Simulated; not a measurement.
# Metal on semiconductor: SiC/Hf, part 3 of 5

Wanted: barrier heights, local density of states and T(E) for SiC/Hf. The semiconductor is SiC zinc blende(111), undoped, with its far face capped by hydrogen, and the metal is Hf hcp(0001), in direct contact. After relaxation the nearest pair at the metal is Hf–Si at 2.87 Å, along the normal. The common net has a side of 3.097 Å, which strains the semiconductor by +0.0 % and the metal by -3.2 %, against typed lattice constants near PBE's. The first steps treat the bulk crystals alone.

PBE DFT, plane waves, PAW files (the session's first sound run).

So far. Step 4 (Relaxation): The largest force component on a free atom ends at 0.0080 eV/Å. At one or more of this run's solves the program warned of density in the dipole ramp over its bound, where dipole, forces and levels can be off.

### Step 5. The contact's transmission, atomic planes in the barrier 6, gap between the electrodes 10.48 Å

This step: PBE DFT, plane waves, PAW files; ballistic transmission by layer matching between semi-infinite leads.

System of this step: SiC/Hf. The cell holds 39 atoms: 13 C, 13 Si, 12 Hf and 1 H. Its edges and angles: a = 3.097 Å, b = 3.097 Å, c = 91.521 Å, α = 90.0°, β = 90.0°, γ = 120.0°. Regions: left electrode, 20 atoms (10 C and 10 Si); barrier, 6 atoms (3 C and 3 Si); right electrode, 12 atoms (12 Hf). Vacuum lies along c.

The semiconductor is one lead and the metal the other. The lead's open channels mark its band edges against the Fermi level.

The input, input.yaml:

```yaml
crystal:
  lattice:
    - [3.097, 0.0, 0.0]
    - [-1.5485, 2.6820806755, 0.0]
    - [0.0, 0.0, 91.5213092299]
  atoms:
    - { symbol: C, position: [0.66666667, 0.33333333, 0.1649888985] }
    - { symbol: Si, position: [0.0, 0.0, 0.1718955888] }
    - { symbol: C, position: [0.0, 0.0, 0.1926182282] }
    - { symbol: Si, position: [0.33333333, 0.66666667, 0.1995249185] }
    - { symbol: C, position: [0.33333333, 0.66666667, 0.220247558] }
    - { symbol: Si, position: [0.66666667, 0.33333333, 0.2271542482] }
    - { symbol: C, position: [0.66666667, 0.33333333, 0.2478768877] }
    - { symbol: Si, position: [0.0, 0.0, 0.254783578] }
    - { symbol: C, position: [0.0, 0.0, 0.2755062175] }
    - { symbol: Si, position: [0.33333333, 0.66666667, 0.2824129077] }
    - { symbol: C, position: [0.33333333, 0.66666667, 0.3031355472] }
    - { symbol: Si, position: [0.66666667, 0.33333333, 0.3100422375] }
    - { symbol: C, position: [0.66666667, 0.33333333, 0.3307648769] }
    - { symbol: Si, position: [0.0, 0.0, 0.3376715672] }
    - { symbol: C, position: [0.0, 0.0, 0.3583942067] }
    - { symbol: Si, position: [0.33333333, 0.66666667, 0.3653008969] }
    - { symbol: C, position: [0.33333333, 0.66666667, 0.3860235364] }
    - { symbol: Si, position: [0.66666667, 0.33333333, 0.3929302267] }
    - { symbol: C, position: [0.66666667, 0.33333333, 0.4136489248] }
    - { symbol: Si, position: [0.0, 0.0, 0.4205551895] }
    - { symbol: C, position: [0.0, 0.0, 0.4412781591] }
    - { symbol: Si, position: [0.33333333, 0.66666667, 0.448183946] }
    - { symbol: C, position: [0.33333333, 0.66666667, 0.4689097039] }
    - { symbol: Si, position: [0.66666667, 0.33333333, 0.4758219071] }
    - { symbol: C, position: [0.66666667, 0.33333333, 0.4965627076] }
    - { symbol: Si, position: [0.0, 0.0, 0.5037125455] }
    - { symbol: Hf, position: [0.0, 0.0, 0.5350239481] }
    - { symbol: Hf, position: [0.66666667, 0.33333333, 0.5633027929] }
    - { symbol: Hf, position: [0.0, 0.0, 0.5914069468] }
    - { symbol: Hf, position: [0.66666667, 0.33333333, 0.6198095261] }
    - { symbol: Hf, position: [0.0, 0.0, 0.6482121054] }
    - { symbol: Hf, position: [0.66666667, 0.33333333, 0.6766146847] }
    - { symbol: Hf, position: [0.0, 0.0, 0.7050172639] }
    - { symbol: Hf, position: [0.66666667, 0.33333333, 0.7334198432] }
    - { symbol: Hf, position: [0.0, 0.0, 0.7618224225] }
    - { symbol: Hf, position: [0.66666667, 0.33333333, 0.7902250018] }
    - { symbol: Hf, position: [0.0, 0.0, 0.818627581] }
    - { symbol: Hf, position: [0.66666667, 0.33333333, 0.8470301603] }
    - { symbol: H, position: [0.66666667, 0.33333333, 0.1529698397] }
kpoints:
  mp_grid: { grid: [12, 12, 1] }
scf:
  occupations: { method: fermi_dirac, width: 0.1 }
  max_iter: 150
hamiltonian:
  xc: pbe
efield:
  axis: 3
  dipole_correction: true
output:
  transmission:
    kmesh: [18, 18]
    e_range: [-2.5, 2.5]
    de: 0.05
    leads: [[8, 10], [32, 34]]
  dos: { projected: true, e_range: [-6, 5], de: 0.05 }
  write_potential: true
  write_density: true
  volumetric_format: npy
  elf: true
```

On the command line:

```console
$ dft run input.yaml --threads 4 --pin off --max-ram 12288MiB --backend cpu --events-out ev --progress --plain --runs-dir out
```

Numbers of over 12 decimals in the logs are rounded to 6 here.

What it wrote:

```text
[...]
Crystal: 39 atoms, lattice volume = 760.213 Å³
Basis set: ecut = 420 eV, 14777 PW (Γ)
Bands: 251, of which v1, the nominal top of the filled ones, is band 209 counted from 1 (208 counted from 0)
Symmetry: 6 space group operations
[...]
k-points: 19 of 144 (time reversal used)
[...]
SCF iter   1: F=—  HF=-200203.712378 eV  |F-HF|=—  |Δ(HF+E_count)|=         —  Δρ=9.98e-3  dr2=1.49e2  ethr=1.77e-3  p=-0.074 e·Å  D=-1.76e-2 V/Å  ΔV_dip=1.61 eV  dr2_dipole=1.39e1  V_vac-E_F(+/−)=4.64/3.03 eV  ⟨swp⟩=7.5  Hψ=21987  notcnv=0  defer=111
[...]
SCF iter  36: F=-200203.114547 eV  HF=-200203.114547 eV  |F-HF|=1.16e-8  |Δ(HF+E_count)|=   1.91e-8  Δρ=5.70e-7  dr2=1.47e-8  ethr=2.40e-11  p=-0.041 e·Å  D=-9.85e-3 V/Å  ΔV_dip=0.90 eV  dr2_dipole=2.61e-11  V_vac-E_F(+/−)=4.43/3.53 eV  ⟨swp⟩=3.5  Hψ=8377  notcnv=0
SCF 1 converged in 36 iterations: F = -200203.114547 eV  dr2 = 1.47e-8
[...]
transmission: 217 of 2146 steps passed
transmission: 433 of 2146 steps passed
[...]
transmission: 2146 of 2146 steps passed
WARN: The output density's exchange-correlation potential varies sharply where the density is thin. Do not read a vacuum level from v_tot or v_xc, or from such a field of the output density. On a cell that repeats whose density bears no net charge and no dipole along the vacuum's axis use v_es (v_loc + v_h of the components); under efield.dipole_correction with no amplitude use v_es + v_field, which holds any externa [...]
SCF converged after 36 iterations
Free energy (F): -200203.114547 eV
[...]
Internal energy: -200202.679950 eV  (E = F + TS)
E sigma→0 (E₀):  -200202.897249 eV
Entropy (-TS):   -0.434597 eV (-11.144 meV/atom)
Fermi energy:    9.462974 eV
Dipole field:    D = -0.009855 V/Å  (p = -0.041402 e·Å, saw-weighted, corrected)
Work function:   Φ+ = 4.4282 eV   Φ− = 3.5264 eV
[...]
--- Band table (eV; the first three rows and the last of 19) ---
  k-point 0: bands = [... 205 lower, 9.8637, 10.0866, 10.2641, 10.3645, 10.7082, 10.7082, 10.7157, 10.7157, ... 38 higher]
  k-point 1: bands = [... 205 lower, 9.8689, 10.0626, 10.1300, 10.1352, 10.4384, 10.4639, 10.5346, 10.5781, ... 38 higher]
  k-point 2: bands = [... 205 lower, 9.5614, 9.6071, 9.6979, 9.7994, 9.8940, 9.9560, 10.1223, 10.2488, ... 38 higher]
  k-point 18: bands = [... 205 lower, 8.2112, 8.5399, 9.3542, 9.3761, 9.3841, 9.4134, 9.4239, 9.4352, ... 38 higher]
--- Transmission ---
  basis      : 73 plane waves across, 58 finite elements along
  points     : 37, standing for a mesh of 18 x 18
  energies   : 101 from -2.500000 to 2.500000 eV about the Fermi level, 0.050000 eV apart; the leads are filled to 0.000000 eV, and channels, transmission and decay are at 0.000000 eV
  crystal 0  : C1Si1, at the sites [8, 10], period 2.5287 Å, over 31.61 Å; its Hamiltonian steps by up to 2.5 meV
    offset         : up to 0.0000 Å between an atom of the period and one for which it stands
    channels       : 0.000000e0 a spin
    conductance    : none, the energies end too early or step too widely for 300 K: set another output.transmission.e_range or a lower de, or, where they end at an eighth of basis.ecutwfc, a higher one
    slowest decay  : 0.1801 /Å at (0.0000, 0.0000)
  crystal 1  : Hf2, at the sites [32, 34], period 5.1989 Å, over 25.99 Å; its Hamiltonian steps by up to 6.8 meV
[...]
channels       : 6.296296e-1 a spin
[...]
slowest decay  : 0.0570 /Å at (0.2222, 0.0000)
  junction   : crystal 0 to crystal 1, 31.54 to 61.32 Å
    transmission   : 0.000000e0 a spin
[...]
```

It took 9.1 min on 4 threads of Arm Neoverse V2, shared host; peak memory 6 GiB.

Numbers from this step:

```yaml
free_energy: -200203.1145 eV
fermi_energy: 9.463 eV
level_to_which_the_leads_are_filled: 0 eV from the Fermi level
transmission_at_the_fermi_level_a_spin_zone_mean: 0
channels_of_the_lower_lead: 0
channels_of_the_upper_lead: 0.6296
potential_step_in_the_lower_lead: 2.5 meV
potential_step_in_the_upper_lead: 6.8 meV
work_function_upper_face: 4.428 eV
work_function_lower_face: 3.526 eV
dipole_moment: -0.04140 e·Å
dipole_field: -0.009855 V/Å
```

One spin. Table of transmission, zone mean by energy, zero at the Fermi level:

energy (eV), transmission, zone mean and a bar:
```
   -2.400      0.302 ##############################
   -2.200      0.148 ###############
   -2.000      0.065 ######
   -1.800      0.032 ###
   -1.600      0.018 ##
   -1.400      0.017 ##
   -1.200      0.024 ##
   -1.000      0.019 ##
   -0.800      0.004 
   -0.600      0.000 
   -0.400      0.000 
   -0.200      0.000 
    0.000      0.000 
    0.200      0.000 
    0.400      0.000 
    0.600      0.000 
    0.800      0.002 
    1.000      0.048 #####
    1.200      0.060 ######
    1.400      0.045 ####
    1.600      0.008 #
    1.800      0.003 
    2.000      0.009 #
    2.200      0.015 ##
    2.400      0.020 ##
```

One spin. Open channels, zone mean against energy, zero at the Fermi level:

```
energy (eV)  lower lead  upper lead
     -2.400        1.58       0.593
     -2.200        1.52       0.639
     -2.000        1.35       0.552
     -1.800        1.17       0.552
     -1.600       0.917       0.528
     -1.400       0.657       0.719
     -1.200       0.472        1.12
     -1.000       0.306        1.25
     -0.800       0.157        1.19
     -0.600           0        1.01
     -0.400           0       0.426
     -0.200           0       0.451
      0.000           0       0.630
      0.200           0        1.06
      0.400           0        1.26
      0.600           0        1.26
      0.800     0.00926        1.12
      1.000      0.0648        1.06
      1.200       0.120        0.75
      1.400       0.139       0.765
      1.600       0.176       0.886
      1.800       0.306       0.923
      2.000       0.306       0.948
      2.200       0.343        1.16
      2.400       0.472        1.16
```

Projected DOS an atom over height of the atomic layer and energy from the Fermi level. Layers: H C Si C Si C Si C Si C Si C Si C Si C Si C Si C Si C Si C Si C Si Hf Hf Hf Hf Hf Hf Hf Hf Hf Hf Hf Hf; projections on atoms miss part of the total, and the computed bands can run out at the top of the range; a column is the mean of 3 neighbouring layers, the last of those left over.

Ten even steps from '0' (0.00 states/eV) to '9' (1.59 states/eV), each cell a mean:
```
1111111113334
1222222115444
1111111014335
0000000014445
0010101004444
0000000005556
0000000006666
0000000007776
0000000009999
0000000019888
0000000004336
0000000018888
1112121127777
1323232214443
2423232425555
1323232324445
2433232323443
1333332323333
2323222221111
1222221221111
2122222220000
1112121210000
```
Columns: height of the atomic layer (Å) from 14.9 to 74.9 (not evenly spaced); rows upwards: energy from the Fermi level (eV) from -6 to 5.

ELF in the ca plane at fractional y = 0.333, with atoms of C and Si and Hf and H within 0.2 Å of it. It is the smooth field of the valence electrons, not physical close to the nuclei.

Ten even steps from '0' (0.02) to '9' (0.91), each cell a mean:
```
12355311368744678986322111222321466312322223
00011000243226985576201123456424899722555555
00000000121327981165200135777525989833677776
00011100244326986686201123455423798622554455
12466312468744568986322111222321355213221123
35899633568752135665454212321232111233113211
57899733567741012433565213431144322343124421
35788633468852236775454212321232111123113211
```
Columns run along c (16.0 Å, from fractional 0.43 to 0.61 of the cell), rows up along a (3.1 Å). Atoms in or near the plane, at fractional coordinates: Si at (0.48, 0.67), C at (0.50, 0.67), Hf at (0.56, 0.67).

Valence density in the ca plane at fractional y = 0.333, with atoms of C and Si and Hf and H within 0.2 Å of it. It is the smooth field of the valence electrons, not physical close to the nuclei.

Ten even steps from '0' (0.0 e/Å³) to '9' (1.8 e/Å³), each cell a mean:
```
00000000000000000012344210011110001222112344
00000000000000000145797310000000001111235797
00000000000000000399998410000000001100246998
00000000000000000135687310000000001211134786
00000000000000000001244210011110011222112343
00000000000000000000122111123321112221100122
00000000000000000000011111124431112221000111
00000000000000000000122111123321111221101122
```
Columns run along c (16.0 Å, from fractional 0.08 to 0.26 of the cell), rows up along a (3.1 Å). Atoms in or near the plane, at fractional coordinates: C at (0.16, 0.67), Si at (0.23, 0.67), C at (0.25, 0.67), H at (0.15, 0.67).

Electrostatic potential energy in the ca plane at fractional y = 0.333, with atoms of C and Si and Hf and H within 0.2 Å of it. With pseudopotentials it is smooth inside the atoms' cores, unlike the true potential.

Ten even steps from '0' (-38 eV) to '9' (13 eV), each cell a mean:
```
99999999999999999999999878899999889998645788
99999999999999999999766104899999999997200376
99999999999999999998304002899999999986000264
99999999999999999999877215899999999997200477
99999999999999999999999888899999889998755789
99999999999999999999999987789988778999888999
99999999999999999999999987789987778999899999
99999999999999999999999987789998778999888999
```
Columns run along c (16.0 Å, from fractional 0.07 to 0.25 of the cell; values clipped at the 3rd and 97th percentile), rows up along a (3.1 Å). Atoms in or near the plane, at fractional coordinates: C at (0.16, 0.67), Si at (0.23, 0.67), H at (0.15, 0.67).

The semiconductor's channels close between -0.70 and +0.70 eV. In the worse lead the potential repeats within 6.8 meV, which the program lets pass.

(Part 3 of 5 ends here.)

[Logs are printed without paths, hosts, clocks, repeated set-up lines and the standing remarks that a program may print on its own settings, such as how far it seeks lower states.]

[Hosts, paths, dates, database ids (printed as entryN), source tags and the programs' standing remarks are cut or masked in the printed files.]
